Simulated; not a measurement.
# Y on Au(100): change of the work function, part 4 of 5

Wanted: Δφ(θ) for Y/Au(100), starting from the bridge site.

Plane-wave DFT, PBE, built-in PAW (the session's first sound run).

So far, work function, upper face (eV): step 2 (the clean slab) 5.09; step 3 (the covered slab, coverage 0.25 ML) 3.13; step 4 (adsorbate added, coverage 0.5 ML) 3.37; step 6 (the slab at 0.25 ML, atoms frozen) 3.13; step 7 (the substrate of the 0.25 ML cell alone) 5.78.

## (8) The adsorbate layer of the 0.25 ML cell alone

System of this step: Y/Au(100), adsorbate layer alone, atoms held. The cell holds 1 atom: 1 Y. Its edges and angles: a = 5.770 Å, b = 5.770 Å, c = 27.417 Å, α = 90.0°, β = 90.0°, γ = 90.0°. Vacuum lies along c.

The third part; a free layer of atoms may carry a moment, so spin is on.

The input, input.yaml:

```yaml
crystal:
  lattice:
    - [5.7699913344, 0.0, 0.0]
    - [0.0, 5.7699913344, 0.0]
    - [0.0, 0.0, 27.4168839064]
  atoms:
    - { symbol: "Y", position: [0.25, 0.0, 0.6377509955], spin: 1.0 }
magnetization:
  spin_polarized: true
kpoints:
  mp_grid: { grid: [5, 5, 1] }
hamiltonian:
  xc: pbe
scf:
  occupations: { method: fermi_dirac, width: 0.1 }
  convergence: { dr2_threshold: 1.0e-08 }
efield:
  axis: 3
  dipole_correction: true
  ramp_position: 0.97
  ramp_width: 0.06
output:
  write_potential: true
  write_density: true
  volumetric_format: npy
```

On the command line:

```bash
dft run input.yaml --threads 4 --pin off --max-ram 12288MiB --backend cpu --events-out ev --progress --plain --runs-dir out
```

Numbers of over 12 decimals in the logs are rounded to 6 here.

What it wrote:

```text
[...]
Crystal: 1 atoms, lattice volume = 912.785 Å³
Basis set: ecut = 420 eV, 17959 PW (Γ)
Bands: 10, of which v1, the nominal top of the filled ones, is band 6 counted from 1 (5 counted from 0)
Symmetry: 8 space group operations
k-points: 6 of 25
[...]
Starting moments: Σ|m| = 1 μB on 1 of 1 site
[...]
SCF iter   1: F=—  HF=-3844.675806 eV  |F-HF|=—  |Δ(HF+E_count)|=         —  Δρ=1.07e-3 (↑1.07e-3 ↓3.00e-4)  dr2=3.58e-2  dr2_m=2.24e-3  M=0.966 μB ∫|m|=0.966 μB  β_m=1.00  ethr=2.99e-4  p=0.000 e·Å  D=1.13e-8 V/Å  ΔV_dip=-0.00 eV  dr2_dipole=2.47e-12  V_vac-E_F(+/−)=2.96/2.96 eV  ⟨swp⟩=1.2  Hψ=2055  notcnv=0
[...]
automatic band count: the SCF goes on with 14 bands, as 10 were too few: the levels above may hold too much charge
[...]
spin=Collinear: LDOS preconditioning applied to the charge; magnetization (m = ρ↑ − ρ↓) channel mixes plain (no charge-response kernel on spin).
SCF iter   2: F=—  HF=-3844.679882 eV  |F-HF|=—  |Δ(HF+E_count)|=   4.08e-3  Δρ=9.33e-4 (↑9.33e-4 ↓4.09e-4)  dr2=3.01e-2  dr2_m=8.27e-4  M=0.966 μB ∫|m|=0.966 μB  β_m=0.65  ethr=2.99e-4  p=-0.000 e·Å  D=-1.64e-6 V/Å  ΔV_dip=0.00 eV  dr2_dipole=8.55e-9  V_vac-E_F(+/−)=2.98/2.98 eV  ⟨swp⟩=1.4  Hψ=174  notcnv=0
density mixer auto → msr1: a metal under ldos (density of states about μ 2.80 of a free-electron gas's, 38 screened modes)
SCF iter   3: F=—  HF=-3844.687126 eV  |F-HF|=—  |Δ(HF+E_count)|=   7.24e-3  Δρ=7.64e-4 (↑7.64e-4 ↓4.38e-4)  dr2=8.27e-3  dr2_m=1.43e-3  M=0.972 μB ∫|m|=0.972 μB  β_m=0.82  ethr=2.74e-4  p=0.000 e·Å  D=4.47e-6 V/Å  ΔV_dip=-0.00 eV  dr2_dipole=1.67e-8  V_vac-E_F(+/−)=3.05/3.05 eV  ⟨swp⟩=2.6  Hψ=295  notcnv=0
[...]
SCF iter  15: F=-3844.705513 eV  HF=-3844.705513 eV  |F-HF|=1.00e-10  |Δ(HF+E_count)|=   2.46e-9  Δρ=4.72e-8 (↑4.72e-8 ↓3.80e-8)  dr2=1.48e-11  dr2_m=1.26e-11  M=0.985 μB ∫|m|=0.987 μB  ethr=7.69e-12  p=-0.000 e·Å  D=-1.23e-6 V/Å  ΔV_dip=0.00 eV  dr2_dipole=1.83e-14  V_vac-E_F(+/−)=3.12/3.12 eV  ⟨swp⟩=4.2  Hψ=473  notcnv=0
SCF 1 converged in 15 iterations: F = -3844.705513 eV  dr2 = 1.48e-11
[...]
the search or the solves at the SCF's close seem to have found levels that the self-consistency loop had missed (the run counts 1). By its estimate they hold under 1e-12 electrons; where the run keeps them, the occupations were computed again with them
[...]
SCF converged after 15 iterations
Magnetization: 0.9853 μB (5.9926 up, 5.0074 down)
Absolute magnetization: 0.9874 μB (∫|ρ↑−ρ↓|, with the PAW one-centre terms)
[...]
Per-site moments (μB) at R_I (Å): [(0.917736, 2.38012142544)]
Free energy (F): -3844.705513 eV
[...]
Internal energy: -3844.562114 eV  (E = F + TS)
E sigma→0 (E₀):  -3844.633814 eV
Entropy (-TS):   -0.143399 eV (-143.399 meV/atom)
Fermi energy:    -2.550349 eV
Dipole field:    D = -0.000001 V/Å  (p = -0.000007 e·Å, saw-weighted, corrected)
Work function:   Φ+ = 3.1234 eV   Φ− = 3.1233 eV
[...]
--- Band table (eV; the first three rows and the last of 12) ---
  k-point 0 ↑: bands = [... 2 lower, -27.7189, -27.6943, -4.3224, -2.7356, -2.6579, -2.0041, -2.0041, -1.9172, ... 4 higher]
  k-point 1 ↑: bands = [... 2 lower, -27.7189, -27.6943, -4.1678, -2.6830, -2.6278, -2.1211, -1.9970, -1.9770, ... 4 higher]
  k-point 2 ↑: bands = [... 2 lower, -27.7189, -27.6943, -3.8526, -2.6391, -2.3880, -2.2400, -2.0641, -1.9855, ... 4 higher]
  k-point 5 ↓: bands = [... 2 lower, -27.3252, -27.2089, -2.9004, -2.1795, -1.9327, -1.9171, -1.6433, -1.5020, ... 4 higher]
```

Wall time 9.6 s (4 threads of Arm Neoverse V1, shared host); peak memory 1 GiB.

This step gave:

```
energy at zero smearing   : -3844.6338 eV
total moment              : 0.9853 μB
site moments              : 0.9177 μB
work function, upper face : 3.123 eV
dipole along the normal   : -6.63e-6 e·Å
```

Site moment by atom:

```csv
atom,site moment (μB)
Y1,0.918
```

The free layer carries a moment of 1.0 μB a cell.

## (9) Where the charge went at 0.25 ML

This step: plane-wave DFT, PBE, built-in PAW; density difference on adsorption.

The densities of the parts are taken from that of the whole and averaged over planes; the first moment of what is left gives the step in the potential.

This step gave:

| Item | Value |
| --- | --- |
| largest charge moved | 0.006540 e/Å² |
| potential step from the moved charge | -2.681 eV |

The electron density difference oscillates, so the rows of the table below give means over windows of 1 Å about each position, cut where the curve ends. Its maxima inside the range that stand out by 2 % of the span (Å: e/Å³): 11.0: 5.6e-4, 13.9: 0.00244, 15.3: -0.00112, 16.1: 0.0106, 18.0: 0.00928. Its minima: 12.7: -3.3e-4, 14.6: -0.00446, 15.6: -0.00273, 17.4: -0.00635, 19.0: -0.00517.

Planar mean, whole system less its parts. The electron density difference by z; means over each step:

z (Å), electron density difference (e/Å³) and a bar from the least value:
```
        4     0.0000 #############
        5     0.0000 #############
        6     0.0000 #############
        7     0.0000 #############
        8     0.0000 #############
        9     0.0000 #############
       10     0.0000 #############
       11     0.0002 ##############
       12     0.0002 ##############
       13     0.0001 #############
       14     0.0002 ##############
       15    -0.0028 ####
       16     0.0053 ##############################
       17    -0.0005 ############
       18     0.0036 ########################
       19    -0.0041 
       20    -0.0019 #######
       21    -0.0003 ############
       22     0.0000 #############
       23     0.0000 #############
       24     0.0000 #############
```

The electrons moved below z oscillates, so the rows of the table below give means over windows of 1 Å about each position, cut where the curve ends. Its maxima inside the range that stand out by 2 % of the span (Å: e/Å²): 14.0: 0.00162, 16.9: 0.00471, 18.4: 0.00654. Its minima: 15.7: -0.00252, 17.6: 0.00219.

Planar mean, whole system less its parts. Table of electrons moved below z by z; means over each step:

```csv
z (Å),electrons moved below z (e/Å²)
5,6.0e-7
6,4.3e-6
7,2.1e-5
8,3.7e-5
9,1.6e-5
10,-2.4e-6
11,9.7e-5
12,3.8e-4
13,3.9e-4
14,0.00118
15,-0.00112
16,-1.7e-4
17,0.00410
18,0.00452
19,0.00422
20,9.7e-4
21,1.5e-4
22,2.0e-5
23,2.7e-6
24,6.6e-7
25,4.2e-7
```

## (10) Varying the input

This step: plane-wave DFT, PBE, built-in PAW.

System of this step: YAu8 (Y/Au(100)). The cell holds 18 atoms: 16 Au and 2 Y. Cell: a = 5.770 Å, b = 5.770 Å, c = 27.417 Å, α = 90.0°, β = 90.0°, γ = 90.0°. Vacuum lies along c.

A run with a changed input: it repeats the earlier run at 0.5 ML with kpoints.mp_grid.grid from [5, 5, 1] to [8, 8, 1] and basis.ecutrho_ratio to 4.

The input, input.yaml:

```yaml
crystal:
  lattice:
    - [5.7699913344, 0.0, 0.0]
    - [0.0, 5.7699913344, 0.0]
    - [0.0, 0.0, 27.4168839064]
  atoms:
    - { symbol: Au, position: [0.25, 0.25, 0.3282648762] }
    - { symbol: Au, position: [0.0, 0.0, 0.4026715814] }
    - { symbol: Au, position: [0.25, 0.25, 0.4810527301] }
    - { symbol: Au, position: [0.0, 0.0, 0.5585125014] }
    - { symbol: Au, position: [0.25, 0.75, 0.3282648762] }
    - { symbol: Au, position: [0.0, 0.5, 0.4026715814] }
    - { symbol: Au, position: [0.25, 0.75, 0.4810527301] }
    - { symbol: Au, position: [0.0, 0.5, 0.5585125014] }
    - { symbol: Au, position: [0.75, 0.25, 0.3282648762] }
    - { symbol: Au, position: [0.5, 0.0, 0.4026715814] }
    - { symbol: Au, position: [0.75, 0.25, 0.4810527301] }
    - { symbol: Au, position: [0.5, 0.0, 0.5585125014] }
    - { symbol: Au, position: [0.75, 0.75, 0.3282648762] }
    - { symbol: Au, position: [0.5, 0.5, 0.4026715814] }
    - { symbol: Au, position: [0.75, 0.75, 0.4810527301] }
    - { symbol: Au, position: [0.5, 0.5, 0.5585125014] }
    - { symbol: "Y", position: [0.25, 0.0, 0.6717351238] }
    - { symbol: "Y", position: [0.75, 0.5, 0.6717351238] }
kpoints:
  mp_grid: { grid: [8, 8, 1] }
hamiltonian:
  xc: pbe
scf:
  occupations: { method: fermi_dirac, width: 0.1 }
  convergence: { dr2_threshold: 1.0e-08 }
efield:
  axis: 3
  dipole_correction: true
  ramp_position: 0.97
  ramp_width: 0.06
relax:
  f_tol: 0.02
  max_steps: 60
  constraints: [{ sites: [0, 1, 4, 5, 8, 9, 12, 13] }]
output:
  bader: true
  dos: { projected: true, e_range: [-8, 4] }
  write_potential: true
  write_density: true
  volumetric_format: npy
basis:
  ecutrho_ratio: 4
```

What it wrote:

```text
[...]
Crystal: 18 atoms, lattice volume = 912.785 Å³
Basis set: ecut = 420 eV, 17959 PW (Γ), exchange–correlation on 80×80×384 points (8 copies of the dense FFT grid, shifted against one another)
Bands: 196, of which v1, the nominal top of the filled ones, is band 163 counted from 1 (162 counted from 0)
Symmetry: 8 space group operations
[...]
k-points: 25 of 64
[...]
SCF iter   1: F=—  HF=-218081.565279 eV  |F-HF|=—  |Δ(HF+E_count)|=         —  Δρ=2.59e-3  dr2=1.22e0  ethr=1.77e-3  p=0.220 e·Å  D=4.36e-2 V/Å  ΔV_dip=-1.19 eV  dr2_dipole=7.30e-1  V_vac-E_F(+/−)=3.43/4.63 eV  ⟨swp⟩=6.5  Hψ=18771  notcnv=0  defer=182
[...]
SCF iter  11: F=-218081.534562 eV  HF=-218081.534562 eV  |F-HF|=1.92e-9  |Δ(HF+E_count)|=   8.12e-9  Δρ=2.92e-7  dr2=1.18e-9  ethr=3.07e-12  p=0.346 e·Å  D=6.87e-2 V/Å  ΔV_dip=-1.88 eV  dr2_dipole=1.58e-11  V_vac-E_F(+/−)=3.22/5.10 eV  ⟨swp⟩=9.0  Hψ=29977  notcnv=0
SCF 1 converged in 11 iterations: F = -218081.534562 eV  dr2 = 1.18e-9
[...]
relax step   1: F+E_penalty+E_count = -218081.53456169 eV  Δ(F+E_penalty+E_count) = +0.000e0 eV  max|allowed force component| = 1.505e0 eV/Å  Δτ_max = 0.0000 Å  (11 SCF iters, accepted)
[...]
SCF iter  11: F=-218082.372282 eV  HF=-218082.372282 eV  |F-HF|=1.06e-8  |Δ(HF+E_count)|=   4.34e-8  Δρ=5.43e-7  dr2=4.26e-9  ethr=3.07e-12  p=0.337 e·Å  D=6.67e-2 V/Å  ΔV_dip=-1.83 eV  dr2_dipole=1.45e-10  V_vac-E_F(+/−)=3.27/5.10 eV  ⟨swp⟩=14.8  Hψ=34460  notcnv=0
SCF 2 converged in 11 iterations: F = -218082.372282 eV  dr2 = 4.26e-9
relax step   2: F+E_penalty+E_count = -218082.37228238 eV  Δ(F+E_penalty+E_count) = -8.377e-1 eV  max|allowed force component| = 1.503e0 eV/Å  Δτ_max = 0.1900 Å  (11 SCF iters, accepted)
SCF iter   1: F=—  HF=-218083.060043 eV  |F-HF|=—  |Δ(HF+E_count)|=         —  Δρ=3.67e-3  dr2=1.66e-1  ethr=4.37e-4  p=0.337 e·Å  D=6.67e-2 V/Å  ΔV_dip=-1.83 eV  dr2_dipole=1.63e-2  V_vac-E_F(+/−)=3.26/5.09 eV  ⟨swp⟩=5.1  Hψ=12083  notcnv=0  defer=250
[...]
SCF iter  11: F=-218083.040854 eV  HF=-218083.040854 eV  |F-HF|=1.57e-8  |Δ(HF+E_count)|=   2.80e-8  Δρ=5.95e-7  dr2=4.81e-9  ethr=3.07e-12  p=0.328 e·Å  D=6.50e-2 V/Å  ΔV_dip=-1.78 eV  dr2_dipole=1.34e-10  V_vac-E_F(+/−)=3.32/5.10 eV  ⟨swp⟩=13.4  Hψ=36716  notcnv=0
SCF 3 converged in 11 iterations: F = -218083.040854 eV  dr2 = 4.81e-9
relax step   3: F+E_penalty+E_count = -218083.04085396 eV  Δ(F+E_penalty+E_count) = -6.686e-1 eV  max|allowed force component| = 1.067e0 eV/Å  Δτ_max = 0.1935 Å  (11 SCF iters, accepted)
[...]
relax step   4: F+E_penalty+E_count = -218083.32703056 eV  Δ(F+E_penalty+E_count) = -2.862e-1 eV  max|allowed force component| = 2.841e-1 eV/Å  Δτ_max = 0.1949 Å  (12 SCF iters, accepted)
[...]
relax step   5: F+E_penalty+E_count = -218083.36557866 eV  Δ(F+E_penalty+E_count) = -3.855e-2 eV  max|allowed force component| = 1.848e-1 eV/Å  Δτ_max = 0.1826 Å  (12 SCF iters, accepted)
[...]
relax step   6: F+E_penalty+E_count = -218083.38314153 eV  Δ(F+E_penalty+E_count) = -1.756e-2 eV  max|allowed force component| = 5.096e-2 eV/Å  Δτ_max = 0.0411 Å  (10 SCF iters, accepted)
SCF iter   1: F=—  HF=-218083.384393 eV  |F-HF|=—  |Δ(HF+E_count)|=         —  Δρ=2.68e-4  dr2=8.27e-4  ethr=4.11e-6  p=0.318 e·Å  D=6.31e-2 V/Å  ΔV_dip=-1.73 eV  dr2_dipole=3.06e-8  V_vac-E_F(+/−)=3.36/5.09 eV  ⟨swp⟩=2.4  Hψ=8724  notcnv=0  defer=249
[...]
SCF iter   7: F=-218083.384112 eV  HF=-218083.384112 eV  |F-HF|=1.57e-9  |Δ(HF+E_count)|=   2.79e-9  Δρ=6.45e-7  dr2=9.01e-9  ethr=3.07e-12  p=0.318 e·Å  D=6.31e-2 V/Å  ΔV_dip=-1.73 eV  dr2_dipole=1.35e-10  V_vac-E_F(+/−)=3.36/5.09 eV  ⟨swp⟩=11.5  Hψ=37020  notcnv=0
SCF 7 converged in 7 iterations: F = -218083.384112 eV  dr2 = 9.01e-9
relax step   7: F+E_penalty+E_count = -218083.38411235 eV  Δ(F+E_penalty+E_count) = -9.708e-4 eV  max|allowed force component| = 2.534e-3 eV/Å  Δτ_max = 0.0097 Å  (7 SCF iters, accepted)
[...]
SCF converged after 7 iterations
Free energy (F): -218083.384112 eV
[...]
Internal energy: -218083.051716 eV  (E = F + TS)
E sigma→0 (E₀):  -218083.217914 eV
Entropy (-TS):   -0.332396 eV (-18.466 meV/atom)
Fermi energy:    4.275422 eV
Dipole field:    D = 0.063067 V/Å  (p = 0.318134 e·Å, saw-weighted, corrected)
Work function:   Φ+ = 3.3597 eV   Φ− = 5.0888 eV
[...]
--- Forces (eV/Å), atoms counted from 1 ---
  atom   1  Au    -0.00000000     0.01597685    -0.30701479
  atom   2  Au    -0.05644486     0.00000000     0.30474095
  atom   3  Au    -0.00000000     0.00024334     0.00228228
  atom   4  Au    -0.00117045    -0.00000000    -0.00127831
  atom   5  Au    -0.00000000    -0.01597685    -0.30701479
  atom   6  Au     0.05644486     0.00000000     0.30474095
  atom   7  Au     0.00000000    -0.00024334     0.00228228
  atom   8  Au     0.00117045     0.00000000    -0.00127831
  atom   9  Au    -0.00000000    -0.01597685    -0.30701479
  atom  10  Au     0.05644486     0.00000000     0.30474095
  atom  11  Au     0.00000000    -0.00024334     0.00228228
  atom  12  Au     0.00117045     0.00000000    -0.00127831
  atom  13  Au    -0.00000000     0.01597685    -0.30701479
  atom  14  Au    -0.05644486     0.00000000     0.30474095
  atom  15  Au    -0.00000000     0.00024334     0.00228228
  atom  16  Au    -0.00117045    -0.00000000    -0.00127831
  atom  17  Y      0.00000000     0.00000000     0.00253397
  atom  18  Y      0.00000000     0.00000000     0.00253397
  max |Σ_I F_I| component: 1.16e-5 eV/Å
--- Band table (eV; the first three rows and the last of 25) ---
  k-point 0: bands = [... 159 lower, 3.8909, 3.9377, 4.1967, 4.2169, 4.2767, 4.3649, 4.3940, 4.4853, ... 29 higher]
  k-point 1: bands = [... 159 lower, 3.9624, 4.0395, 4.0408, 4.3155, 4.3921, 4.4561, 4.5701, 4.6496, ... 29 higher]
  k-point 2: bands = [... 159 lower, 4.0482, 4.2303, 4.2968, 4.4605, 4.5202, 4.6461, 4.6495, 4.8684, ... 29 higher]
  k-point 24: bands = [... 159 lower, 2.4152, 3.6021, 3.6021, 3.6454, 3.6454, 4.4720, 4.4720, 4.4859, ... 29 higher]
--- Relaxed structure (7 steps of the walk, 7 accepted, 0 SCFs on fresh bases) ---
  F+E_penalty+E_count = -218083.38411235 eV   max|allowed force component| = 2.534e-3 eV/Å
  atoms:
    - { symbol: Au, position: [0.25, 0.25, 0.3282648762] }
    - { symbol: Au, position: [0.0, 0.0, 0.402672] }
    - { symbol: Au, position: [0.25, 0.248443, 0.480702] }
    - { symbol: Au, position: [-0.00917948, 0, 0.561863] }
    - { symbol: Au, position: [0.25, 0.75, 0.3282648762] }
    - { symbol: Au, position: [0.0, 0.5, 0.402672] }
    - { symbol: Au, position: [0.25, 0.751557, 0.480702] }
    - { symbol: Au, position: [0.00917948, 0.5, 0.561863] }
    - { symbol: Au, position: [0.75, 0.25, 0.3282648762] }
    - { symbol: Au, position: [0.5, 0.0, 0.402672] }
    - { symbol: Au, position: [0.75, 0.251557, 0.480702] }
    - { symbol: Au, position: [0.509179, 0, 0.561863] }
    - { symbol: Au, position: [0.75, 0.75, 0.3282648762] }
    - { symbol: Au, position: [0.5, 0.5, 0.402672] }
    - { symbol: Au, position: [0.75, 0.748443, 0.480702] }
    - { symbol: Au, position: [0.490821, 0.5, 0.561863] }
    - { symbol: Y, position: [0.25, 0.0, 0.645637] }
    - { symbol: Y, position: [0.75, 0.5, 0.645637] }
--- Bader charges: 18 sites ---
  site symbol  charge [e]  shift [e]
     0     Au     -0.0353     0.0000
     1     Au      0.0406     0.0000
     2     Au     -0.0240     0.0000
     3     Au     -0.4401     0.0000
     4     Au     -0.0353     0.0000
     5     Au      0.0406     0.0000
     6     Au     -0.0240     0.0000
     7     Au     -0.4401     0.0000
     8     Au     -0.0353     0.0000
     9     Au      0.0406     0.0000
    10     Au     -0.0240     0.0000
    11     Au     -0.4401     0.0000
    12     Au     -0.0353     0.0000
    13     Au      0.0406     0.0000
    14     Au     -0.0240     0.0000
    15     Au     -0.4401     0.0000
    16      Y      0.9175     0.0000
    17      Y      0.9175     0.0000
  estimated error of the sums over rays = 3.8e-4 e
```

Elapsed: 21 min, on 4 threads; peak memory 6 GiB; 81 min of CPU time.

Step by step:

```csv
step,energy less that of the first step (eV),largest force component (eV/Å)
1,0.0000,1.5054
2,-0.8377,1.5033
3,-1.5063,1.0671
4,-1.7925,0.2841
5,-1.8310,0.1848
6,-1.8486,0.0510
7,-1.8496,0.0025
```

The run keeps the 8 symmetry operations that it works with, so distortions that break them were not tested.

The atoms that moved most (Å):

```csv
atom,dx,dy,dz,length
Y18,0.000,0.000,-0.716,0.716
Y17,0.000,0.000,-0.716,0.716
Au16,-0.053,0.000,0.092,0.106
Au4,-0.053,0.000,0.092,0.106
Au8,0.053,0.000,0.092,0.106
Au12,0.053,0.000,0.092,0.106
Au11,0.000,0.009,-0.010,0.013
Au15,0.000,-0.009,-0.010,0.013
```

Final coordinates:

```cif
data_structure
_symmetry_space_group_name_H-M 'P 1'
_symmetry_Int_Tables_number 1
_cell_length_a 5.7700
_cell_length_b 5.7700
_cell_length_c 27.4169
_cell_angle_alpha 90.000
_cell_angle_beta 90.000
_cell_angle_gamma 90.000
_cell_volume 912.78
loop_
_atom_site_label
_atom_site_type_symbol
_atom_site_fract_x
_atom_site_fract_y
_atom_site_fract_z
_atom_site_occupancy
Au1 Au 0.25000 0.25000 0.32826 1
Au2 Au 0.00000 0.00000 0.40267 1
Au3 Au 0.25000 0.24844 0.48070 1
Au4 Au 0.99082 0.00000 0.56186 1
Au5 Au 0.25000 0.75000 0.32826 1
Au6 Au 0.00000 0.50000 0.40267 1
Au7 Au 0.25000 0.75156 0.48070 1
Au8 Au 0.00918 0.50000 0.56186 1
Au9 Au 0.75000 0.25000 0.32826 1
Au10 Au 0.50000 0.00000 0.40267 1
Au11 Au 0.75000 0.25156 0.48070 1
Au12 Au 0.50918 0.00000 0.56186 1
Au13 Au 0.75000 0.75000 0.32826 1
Au14 Au 0.50000 0.50000 0.40267 1
Au15 Au 0.75000 0.74844 0.48070 1
Au16 Au 0.49082 0.50000 0.56186 1
Y17 Y 0.25000 0.00000 0.64564 1
Y18 Y 0.75000 0.50000 0.64564 1
```

Numbers from this step:

* energy at zero smearing: -218083.2179 eV
* work function, upper face: 3.360 eV
* work function, lower face: 5.089 eV
* dipole along the normal: 0.3181 e·Å
* step between the vacuum levels: -1.729 eV

The density of states has structure finer than the step of the table below, so its rows give means over 0.5 eV, whole bins alone (the curve runs from -8 to 1.98 eV). Peaks (eV: height): -4.96: 62.0, -4.57: 51.2, -4.15: 54.9, -4.00: 53.1, -3.61: 55.3, -2.59: 52.7, -1.92: 50.3.

Density of states against energy, zero at the Fermi level; means over each step:

```csv
energy (eV),density of states (states/eV a cell)
-7.5,2.97
-7.0,4.69
-6.5,13.0
-6.0,30.9
-5.5,27.4
-5.0,31.1
-4.5,37.1
-4.0,41.5
-3.5,38.8
-3.0,36.6
-2.5,36.6
-2.0,32.7
-1.5,8.86
-1.0,6.43
-0.5,7.19
0.0,9.78
0.5,11.7
1.0,8.99
1.5,11.7
```

Projected DOS per atom over height of the atomic layer and energy from the Fermi level. Layers: Au4 Au4 Au4 Au4 Y2 from below.

Values in states/eV, 22 rows by 5 columns, each cell a mean:
```
0.16 0.16 0.16 0.24 3.30
0.26 0.28 0.25 0.25 3.02
0.15 0.18 0.13 0.14 2.00
0.28 0.29 0.23 0.25 3.03
0.25 0.25 0.26 0.31 1.95
0.27 0.24 0.24 0.23 1.21
0.33 0.30 0.32 0.25 0.71
0.58 0.36 0.37 0.24 0.43
2.41 2.14 1.39 0.47 0.32
3.02 2.67 1.94 0.93 0.30
2.98 1.74 2.88 1.61 0.32
2.98 1.29 2.46 2.17 0.37
2.21 1.49 1.89 3.07 0.34
2.82 2.62 2.51 3.30 0.33
1.49 1.95 2.07 2.84 0.35
1.42 1.88 1.82 3.13 0.17
1.13 1.88 1.40 2.01 0.10
1.32 2.66 2.17 1.89 0.11
0.43 1.18 1.19 0.78 0.07
0.23 0.57 0.52 0.39 0.05
0.12 0.27 0.23 0.18 0.03
0.06 0.16 0.14 0.08 0.01
```
Columns: height of the atomic layer (Å) from 9 to 17.7 (not evenly spaced); rows upwards: energy from the Fermi level (eV) from -7.96 to 1.95.

```csv
quantity,this run,earlier run,difference
"work function, upper face (eV)",3.360,3.368,-0.0085
"work function, lower face (eV)",5.089,5.088,6.1e-4
dipole along the normal (e·Å),0.3181,0.3165,0.0017
```

What moves beyond 0.01 in its unit (for the dipole 0.5 % and 5e-5 e·Å): dipole along the normal (+0.00168 e·Å).

(Continued in part 5 of 5.)

[Logs are printed without paths, hosts, clocks, repeated set-up lines and the standing remarks that a program may print on its own settings, such as how far it seeks lower states.]

[Hosts, paths, dates, database ids (printed as entryN), source tags and the programs' standing remarks are cut or masked in the printed files.]

[Maps of the electrostatic potential energy from the program leave out the sawtooth potential of an applied field or a dipole correction, so their vacuum need not be flat; planar profiles and work functions include it.]

[The density of states shown here was stored with 400 of the rows of the run's finer table, so its peaks can read low, often by over a quarter, or be missed, and its means over a window can be off by a tenth or more.]
